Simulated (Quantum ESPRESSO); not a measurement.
**CdSiN2 (invented, alpha-NaFeO2 type): deformation potentials from strained cells**

What does a small strain do to the gap and valleys of CdSiN2 (invented, alpha-NaFeO2 type)? The cell was relaxed beforehand at this level; its volume lies 5.6 % over that of the starting entry.

Program: Quantum ESPRESSO 7.5. Level of theory: DFT PBE, scalar-relativistic, plane waves, GBRV ultrasoft pseudopotentials. Results are calculated unless marked as measured.

### Step 1. The starting structure

It takes space group R-3m (No. 166, trigonal). Conventional cell: a = 2.923 Å, b = 2.923 Å, c = 16.657 Å, α = 90.00°, β = 90.00°, γ = 120.00°. Nearest to Cd lie 6 N at 2.47 Å and 6 Cd at 2.92 Å and 6 Si at 3.25 Å. Si has 6 N at 1.95 Å and 6 Si at 2.92 Å and 6 Cd at 3.25 Å nearest. Nearest to N lie 3 Si at 1.95 Å and 3 Cd at 2.47 Å. Farther neighbours and most contacts between anions are not listed.

As a file:

```cif
data_structure
_symmetry_space_group_name_H-M 'P 1'
_symmetry_Int_Tables_number 1
_cell_length_a 5.8030
_cell_length_b 5.8030
_cell_length_c 5.8030
_cell_angle_alpha 29.178
_cell_angle_beta 29.178
_cell_angle_gamma 29.178
_cell_volume 41.09
loop_
_atom_site_label
_atom_site_type_symbol
_atom_site_fract_x
_atom_site_fract_y
_atom_site_fract_z
_atom_site_occupancy
Cd1 Cd 0.00000 0.00000 0.00000 1
Si2 Si 0.50000 0.50000 0.50000 1
N3 N 0.22533 0.22533 0.22533 1
N4 N 0.77467 0.77467 0.77467 1
```

### Step 2. Ground state

The self-consistent density of the unstrained cell, on which its band runs build.

The input, scf.in:

```
&CONTROL
  calculation = 'scf'
  prefix      = 'x'
  outdir      = './tmp'
  pseudo_dir  = './pseudo'
  tprnfor     = .true.
  tstress     = .true.
/
&SYSTEM
  ibrav       = 0
  nat         = 4
  ntyp        = 3
  ecutwfc     = 45.0
  ecutrho     = 270.0
  occupations = 'fixed'
  nbnd        = 15
/
&ELECTRONS
  conv_thr         = 1.0d-12
  mixing_beta      = 0.7
  electron_maxstep = 100
/
ATOMIC_SPECIES
 Cd    112.4140  Cd.upf
 Si     28.0850  Si.upf
 N      14.0070  N.upf
CELL_PARAMETERS angstrom
     1.461696236    0.843910716    5.552166746
    -1.461696236    0.843910716    5.552166746
     0.000000000   -1.687821430    5.552166746
ATOMIC_POSITIONS crystal
 Cd     0.000000000   0.000000000   0.000000000
 Si     0.500000000   0.500000000   0.500000000
 N      0.225328850   0.225328850   0.225328850
 N      0.774671150   0.774671150   0.774671150
K_POINTS automatic
 12 12 12 0 0 0
```

On the command line:

```console
> OMP_NUM_THREADS=1 mpirun -n 4 pw.x -nk 4 -in scf.in > scf.out
```

The program printed:

```text
Program PWSCF v.7.5

     This program is part of the open-source Quantum ESPRESSO suite
     for quantum simulation of materials; please cite
         "P. Giannozzi et al., J. Phys.:Condens. Matter 21 395502 (2009);
         "P. Giannozzi et al., J. Phys.:Condens. Matter 29 465901 (2017);
         "P. Giannozzi et al., J. Chem. Phys. 152 154105 (2020);
     in publications or presentations arising from this work. More details at

     Message from routine setup:
[...]
Computing stress (Cartesian axis) and pressure

     negative rho (up, down):  2.288E-02 0.000E+00
          total   stress  (Ry/bohr**3)                   (kbar)     P=        2.67
   0.00000975  -0.00000000   0.00000000            1.43       -0.00        0.00
  -0.00000000   0.00000975  -0.00000000           -0.00        1.43       -0.00
   0.00000000  -0.00000000   0.00003499            0.00       -0.00        5.15

     Writing all to output data dir ./tmp/x.save/ :
     XML data file, charge density, pseudopotentials, collected wavefunctions

   JOB DONE.
[key lines of the parts left out:]
!    total energy              =    -164.62449121 Ry
convergence has been achieved in  14 iterations
```

It took 69 s on 4 MPI ranks of Arm Neoverse V2, shared host; peak memory 0.11 GiB.

Numbers from this step:

```
free energy                  : -2239.8303 eV
energy per atom              : -559.9576 eV
volume per atom              : 10.27 Å³
pressure                     : 0.2670 GPa
gap on the ground-state mesh : 0.9717 eV
```

At this level the gap is 0.97 eV on the k-mesh of the self-consistent run, which can miss the band edges.

### Step 3. Curvature at the band edges

The curvature is taken from levels at small steps around each extremum, in 13 directions and at two step lengths.

The input, bands.in:

```
&CONTROL
  verbosity = 'high'
  calculation = 'bands'
  prefix      = 'x'
  outdir      = './tmp'
  pseudo_dir  = './pseudo'
/
&SYSTEM
  nbnd = 23
  ibrav       = 0
  nat         = 4
  ntyp        = 3
  ecutwfc     = 45.0
  ecutrho     = 270.0
  occupations = 'fixed'
/
&ELECTRONS
  diago_full_acc = .true.
  diago_thr_init = 1.0d-9
  conv_thr         = 1.0d-12
  mixing_beta      = 0.7
  electron_maxstep = 100
/
ATOMIC_SPECIES
 Cd    112.4140  Cd.upf
 Si     28.0850  Si.upf
 N      14.0070  N.upf
CELL_PARAMETERS angstrom
     1.461696236    0.843910716    5.552166746
    -1.461696236    0.843910716    5.552166746
     0.000000000   -1.687821430    5.552166746
ATOMIC_POSITIONS crystal
 Cd     0.000000000   0.000000000   0.000000000
 Si     0.500000000   0.500000000   0.500000000
 N      0.225328850   0.225328850   0.225328850
 N      0.774671150   0.774671150   0.774671150
K_POINTS crystal
 212
   0.000000000  0.000000000  0.000000000 1
   0.001861089 -0.001861089  0.000000000 1
   0.001074500  0.001074500 -0.002149001 1
   0.007069238  0.007069238  0.007069238 1
   0.002075776 -0.000556202 -0.001519573 1
   0.000556202 -0.002075776  0.001519573 1
   0.006314695  0.003682717  0.004998706 1
  -0.003682717 -0.006314695 -0.004998706 1
      [... 204 more points cut here ...]
```

On the command line:

```console
> OMP_NUM_THREADS=1 mpirun -n 4 pw.x -nk 4 -in bands.in > bands.out
```

The program printed:

```text
[banner, memory and clock lines left out]
Program PWSCF v.7.5

     Atomic positions and unit cell read from directory:
     ./tmp/x.save/

     Message from routine setup:
     using ibrav=0 with symmetry is DISCOURAGED, use correct ibrav instead

     G-vector sticks info

     bravais-lattice index     =            0
     lattice parameter (alat)  =      10.9662  a.u.
     unit-cell volume          =     277.3090 (a.u.)^3
     number of atoms/cell      =            4
     number of atomic types    =            3
     number of electrons       =        26.00
[...]
k =-0.0000 0.0074-0.0000 (  1397 PWs)   bands (ev):

[...]
21.9316  21.9317  23.9764  25.9091  25.9103  27.7738  29.4646

          k =-0.0000 0.0000 0.0074 (  1397 PWs)   bands (ev):

[...]
21.9314  21.9314  23.9771  25.9098  25.9098  27.7737  29.4639

     [... levels at further points cut ...]
          k = 0.0427 1.8751 0.1328 (  1404 PWs)   bands (ev):

    -4.4984  -1.5582   3.6004   3.9690   4.3278   4.3669   4.7722   7.2140
     8.1297   9.5533  10.3595  10.9321  12.2782  15.7714  19.1104  19.6868
    21.2129  23.0827  23.6388  24.3792  26.4384  26.7597  28.0205

     XML data file, pseudopotentials, collected wavefunctions
```

Run time: 67 s. Hardware: 4 MPI ranks; peak memory 0.08 GiB.

This step gave:

```
gap                             : 0.9333 eV
least direct gap at the extrema : 1.665 eV
```

Principal masses from central differences at 0.008 and 0.03 1/Å; none where several bands meet, where no mass tensor could be fitted or where the gap at the point is too small for a parabola; 0.04 and 0.08 1/Å away from Γ, extrapolated to zero step, since the plane-wave count jumps with k. Band extrema:

```tsv
band	point	k1	k2	k3	valleys in the zone	degeneracy	E - E_VBM (eV)	direct gap there (eV)	m1 (m_e)	m2 (m_e)	m3 (m_e)	DOS mass of one valley (m_e)	conductivity mass (m_e)	non-parabolicity (1/eV)
conduction	Γ	0	0	0	1	1	0.9333	1.665	0.126	0.267	0.267	0.207	0.194	-
conduction	(-0.01,0.38,0.38)	-0.0133	0.3791	0.3791	6	1	1.685	2.29	0.34	0.398	0.693	0.454	0.435	-
valence	Γ-S_0 0.59	-0.0015	0.199	-0.2008	6	1	0	2.839	0.324	0.996	1.47	0.78	0.629	-
valence	(-0.55,-0.55,-0.39)	0.4467	0.4467	-0.3899	6	1	-0.4098	3.537	0.337	1.76	4.51	1.39	0.798	-
```

The refined gap is 0.933 eV, 38 meV under the value on the ground-state mesh, which misses an extremum.

### Step 4. Ground state of the strained cell: uniform, +1 %

Uniform scaling of the cell gives the volume potentials and the stiffness against it.

The cell differs from the one that the last finished run ended in (a 5.803 → 5.861 Å, b 5.803 → 5.861 Å, c 5.803 → 5.861 Å).

The input, relax.in:

```
&CONTROL
  calculation   = 'relax'
  prefix        = 'x'
  outdir        = './tmp'
  pseudo_dir    = './pseudo'
  tprnfor       = .true.
  tstress       = .true.
  forc_conv_thr = 1.5d-04
  etot_conv_thr = 1.0d-06
  nstep         = 40
/
&SYSTEM
  ibrav       = 0
  nat         = 4
  ntyp        = 3
  ecutwfc     = 45.0
  ecutrho     = 270.0
  occupations = 'fixed'
  nbnd        = 15
/
&ELECTRONS
  conv_thr         = 1.0d-10
  mixing_beta      = 0.7
  electron_maxstep = 100
/
&IONS
/
ATOMIC_SPECIES
 Cd    112.4140  Cd.upf
 Si     28.0850  Si.upf
 N      14.0070  N.upf
CELL_PARAMETERS angstrom
     1.476313198    0.852349823    5.607688413
    -1.476313198    0.852349823    5.607688413
     0.000000000   -1.704699645    5.607688414
ATOMIC_POSITIONS crystal
 Cd     0.000000000   0.000000000   0.000000000
 Si     0.500000000   0.500000000   0.500000000
 N      0.225328850   0.225328850   0.225328850
 N      0.774671150   0.774671150   0.774671150
K_POINTS automatic
 9 9 9 0 0 0
```

On the command line:

```console
> OMP_NUM_THREADS=1 mpirun -n 4 pw.x -nk 4 -in relax.in > relax.out
```

The program printed:

```text
[banner, memory and clock lines left out]
Program PWSCF v.7.5

     Message from routine setup:
     using ibrav=0 with symmetry is DISCOURAGED, use correct ibrav instead

     G-vector sticks info

     bravais-lattice index     =            0
     lattice parameter (alat)  =      11.0758  a.u.
     unit-cell volume          =     285.7118 (a.u.)^3
     number of atoms/cell      =            4
     number of atomic types    =            3
     number of electrons       =        26.00
[...]
bfgs converged in   5 scf cycles and   4 bfgs steps
     (criteria: energy <  1.0E-06 Ry, force <  1.5E-04 Ry/Bohr)

     End of BFGS Geometry Optimization

     Final energy             =    -164.6230385703 Ry

     File ./tmp/x.bfgs deleted, as requested
Begin final coordinates

ATOMIC_POSITIONS (crystal)
[...]
N                0.2248357023        0.2248357023        0.2248357023
N                0.7751642977        0.7751642977        0.7751642977
End final coordinates

     XML data file, charge density, pseudopotentials, collected wavefunctions
[key lines of the parts left out:]
!    total energy              =    -164.62303857 Ry
convergence has been achieved in   3 iterations
```

Wall time 84 s (4 MPI ranks); peak memory 0.18 GiB.

Step by step:

```tsv
step	energy less that of the first step (eV)	largest force (eV/Å)
1	0.0000	0.1677
2	-0.0009	0.0980
3	-0.0014	0.0212
4	-0.0014	0.0000
5	-0.0014	0.0000
```

The relaxation ends 0.3 meV an atom lower, with a largest force of 2.0e-5 eV/Å.

### Step 5. Strained cell: uniform, +1 %

The levels at the band extrema in this cell.

The input, bands.in:

```
&CONTROL
  verbosity = 'high'
  calculation   = 'bands'
  prefix        = 'x'
  outdir        = './tmp'
  pseudo_dir    = './pseudo'
/
&SYSTEM
  nbnd = 20
  ibrav       = 0
  nat         = 4
  ntyp        = 3
  ecutwfc     = 45.0
  ecutrho     = 270.0
  occupations = 'fixed'
/
&ELECTRONS
  diago_full_acc = .true.
  diago_thr_init = 1.0d-9
  conv_thr         = 1.0d-10
  mixing_beta      = 0.7
  electron_maxstep = 100
/
ATOMIC_SPECIES
 Cd    112.4140  Cd.upf
 Si     28.0850  Si.upf
 N      14.0070  N.upf
CELL_PARAMETERS angstrom
     1.476313198    0.852349823    5.607688413
    -1.476313198    0.852349823    5.607688413
     0.000000000   -1.704699645    5.607688414
ATOMIC_POSITIONS crystal
 Cd     0.000000000   0.000000000   0.000000000
 Si     0.500000000   0.500000000   0.500000000
 N      0.224835702   0.224835702   0.224835702
 N      0.775164298   0.775164298   0.775164298
K_POINTS crystal
 7
   0.000000000  0.000000000  0.000000000 1
   0.001500431 -0.198954143  0.200845357 1
   0.001500431  0.200845357 -0.198954143 1
  -0.198954143  0.001500431  0.200845357 1
   0.200845357  0.001500431 -0.198954143 1
  -0.198954143  0.200845357  0.001500431 1
   0.200845357 -0.198954143  0.001500431 1
```

On the command line:

```console
> OMP_NUM_THREADS=1 mpirun -n 4 pw.x -nk 4 -in bands.in > bands.out
```

The program printed:

```text
[banner, memory and clock lines left out]
Program PWSCF v.7.5

     Atomic positions and unit cell read from directory:
     ./tmp/x.save/

     Message from routine setup:
     using ibrav=0 with symmetry is DISCOURAGED, use correct ibrav instead

     G-vector sticks info

     bravais-lattice index     =            0
     lattice parameter (alat)  =      11.0758  a.u.
     unit-cell volume          =     285.7118 (a.u.)^3
     number of atoms/cell      =            4
     number of atomic types    =            3
     number of electrons       =        26.00
[...]
20.7559  21.8108  22.2944  23.5276

          k =-0.3957 0.6879 0.0012 (  1452 PWs)   bands (ev):

[...]
20.7559  21.8108  22.2944  23.5276

          k =-0.3979-0.6867 0.0012 (  1452 PWs)   bands (ev):

[...]
20.7559  21.8108  22.2944  23.5276

     [... levels at further points cut ...]
          k = 0.7936-0.0013 0.0012 (  1452 PWs)   bands (ev):

    -3.5369  -1.1971   3.2791   3.5917   3.8627   3.9859   4.3954   6.3960
     6.4558   6.7469   9.2803   9.9746  12.2134  14.8956  18.6921  20.0540
    20.7559  21.8108  22.2944  23.5276

     XML data file, pseudopotentials, collected wavefunctions
```

The job ended after 3.4 s (4 MPI ranks; peak memory 0.18 GiB; 13 s of CPU time).

From the highest filled level of the list; bands 1 to 13 are filled. Levels at the listed points:

```tsv
k1	k2	k3	band 11 (eV)	band 12 (eV)	band 13 (eV)	band 14 (eV)	band 15 (eV)	band 16 (eV)
0	0	0	-1.274	-0.73	-0.73	0.7004	5.292	6.349
0.0015	-0.199	0.2008	-2.933	-2.239	0	2.682	6.479	7.841
0.0015	0.2008	-0.199	-2.933	-2.239	0	2.682	6.479	7.841
-0.199	0.0015	0.2008	-2.933	-2.239	0	2.682	6.479	7.841
0.2008	0.0015	-0.199	-2.933	-2.239	0	2.682	6.479	7.841
-0.199	0.2008	0.0015	-2.933	-2.239	0	2.682	6.479	7.841
0.2008	-0.199	0.0015	-2.933	-2.239	0	2.682	6.479	7.841
```

### Step 6. Ground state of the strained cell: uniform, -1 %

The same strain reversed: the difference of the two runs gives the linear term.

The cell differs from the one that the last finished run ended in (a 5.861 → 5.745 Å, b 5.861 → 5.745 Å, c 5.861 → 5.745 Å).

relax.in: that of step 4 with these lines changed.

```diff
@@ -32,5 +32,5 @@
 CELL_PARAMETERS angstrom
-     1.476313198    0.852349823    5.607688413
-    -1.476313198    0.852349823    5.607688413
-     0.000000000   -1.704699645    5.607688414
+     1.447079274    0.835471609    5.496645078
+    -1.447079274    0.835471609    5.496645078
+     0.000000000   -1.670943216    5.496645079
 ATOMIC_POSITIONS crystal
```

On the command line:

```console
> OMP_NUM_THREADS=1 mpirun -n 4 pw.x -nk 4 -in relax.in > relax.out
```

The program printed:

```text
[banner, memory and clock lines left out]
Program PWSCF v.7.5

     Message from routine setup:
     using ibrav=0 with symmetry is DISCOURAGED, use correct ibrav instead

     G-vector sticks info

     bravais-lattice index     =            0
     lattice parameter (alat)  =      10.8565  a.u.
     unit-cell volume          =     269.0727 (a.u.)^3
     number of atoms/cell      =            4
     number of atomic types    =            3
     number of electrons       =        26.00
[...]
bfgs converged in   4 scf cycles and   3 bfgs steps
     (criteria: energy <  1.0E-06 Ry, force <  1.5E-04 Ry/Bohr)

     End of BFGS Geometry Optimization

     Final energy             =    -164.6225406793 Ry

     File ./tmp/x.bfgs deleted, as requested
Begin final coordinates

ATOMIC_POSITIONS (crystal)
[...]
N                0.2257935079        0.2257935079        0.2257935079
N                0.7742064921        0.7742064921        0.7742064921
End final coordinates

     XML data file, charge density, pseudopotentials, collected wavefunctions
[key lines of the parts left out:]
!    total energy              =    -164.62254068 Ry
convergence has been achieved in   3 iterations
```

Run time: 71 s. Hardware: 4 MPI ranks; peak memory 0.18 GiB; 4.7 min of CPU time.

Step by step:

```tsv
step	energy less that of the first step (eV)	largest force (eV/Å)
1	0.0000	0.1829
2	-0.0010	0.0930
3	-0.0014	0.0002
4	-0.0014	0.0001
```

The relaxed structure:

```xyz
4
Lattice="1.4471 0.8355 5.4966 -1.4471 0.8355 5.4966 0.0000 -1.6709 5.4966" Properties=species:S:1:pos:R:3 pbc="T T T"
Cd    0.0000    0.0000    0.0000
Si    0.0000    0.0000    8.2450
N     0.0000    0.0000    3.7233
N     0.0000    0.0000   12.7666
```

The relaxation ends 0.4 meV an atom lower, with a largest force of 1.1e-4 eV/Å.

### Step 7. Strained cell: uniform, -1 %

bands.in: that of step 5 with these lines changed.

```diff
@@ -28,5 +28,5 @@
 CELL_PARAMETERS angstrom
-     1.476313198    0.852349823    5.607688413
-    -1.476313198    0.852349823    5.607688413
-     0.000000000   -1.704699645    5.607688414
+     1.447079274    0.835471609    5.496645078
+    -1.447079274    0.835471609    5.496645078
+     0.000000000   -1.670943216    5.496645079
 ATOMIC_POSITIONS crystal
@@ -34,4 +34,4 @@
  Si     0.500000000   0.500000000   0.500000000
- N      0.224835702   0.224835702   0.224835702
- N      0.775164298   0.775164298   0.775164298
+ N      0.225793508   0.225793508   0.225793508
+ N      0.774206492   0.774206492   0.774206492
 K_POINTS crystal
```

On the command line:

```console
> OMP_NUM_THREADS=1 mpirun -n 4 pw.x -nk 4 -in bands.in > bands.out
```

The program printed:

```text
[banner, memory and clock lines left out]
Program PWSCF v.7.5

     Atomic positions and unit cell read from directory:
     ./tmp/x.save/

     Message from routine setup:
     using ibrav=0 with symmetry is DISCOURAGED, use correct ibrav instead

     G-vector sticks info

     bravais-lattice index     =            0
     lattice parameter (alat)  =      10.8565  a.u.
     unit-cell volume          =     269.0727 (a.u.)^3
     number of atoms/cell      =            4
     number of atomic types    =            3
     number of electrons       =        26.00
[...]
22.3245  23.1984  23.8157  24.8047

          k =-0.3957 0.6879 0.0012 (  1376 PWs)   bands (ev):

[...]
22.3245  23.1984  23.8157  24.8047

          k =-0.3979-0.6867 0.0012 (  1376 PWs)   bands (ev):

[...]
22.3245  23.1984  23.8157  24.8047

     [... levels at further points cut ...]
          k = 0.7936-0.0013 0.0012 (  1376 PWs)   bands (ev):

    -2.9074  -0.4591   4.1314   4.4496   4.7711   4.9523   5.3999   7.1912
     7.4276   7.5043  10.1824  10.8701  13.2542  16.2524  20.2058  21.5337
    22.3245  23.1984  23.8157  24.8047

     XML data file, pseudopotentials, collected wavefunctions
```

Run time: 3.4 s. Hardware: 4 MPI ranks; peak memory 0.18 GiB.

From the highest filled level of the list; bands 1 to 13 are filled. Levels at the listed points:

```tsv
k1	k2	k3	band 11 (eV)	band 12 (eV)	band 13 (eV)	band 14 (eV)	band 15 (eV)	band 16 (eV)
0	0	0	-1.311	-0.7387	-0.7387	1.173	5.596	6.994
0.0015	-0.199	0.2008	-3.072	-2.384	0	2.998	6.952	8.28
0.0015	0.2008	-0.199	-3.072	-2.384	0	2.998	6.952	8.28
-0.199	0.0015	0.2008	-3.072	-2.384	0	2.998	6.952	8.28
0.2008	0.0015	-0.199	-3.072	-2.384	0	2.998	6.952	8.28
-0.199	0.2008	0.0015	-3.072	-2.384	0	2.998	6.952	8.28
0.2008	-0.199	0.0015	-3.072	-2.384	0	2.998	6.952	8.28
```

(Continued in part 2 of 3.)

[Launcher and loader lines and one remark on files are left out of these logs.]

[Logs are printed without paths, hosts, clocks, repeated set-up lines and the standing remarks that a program may print on its own settings, such as how far it seeks lower states.]

[Hosts, paths, dates, database ids (printed as entryN), source tags and the programs' standing remarks are cut or masked in the printed files.]
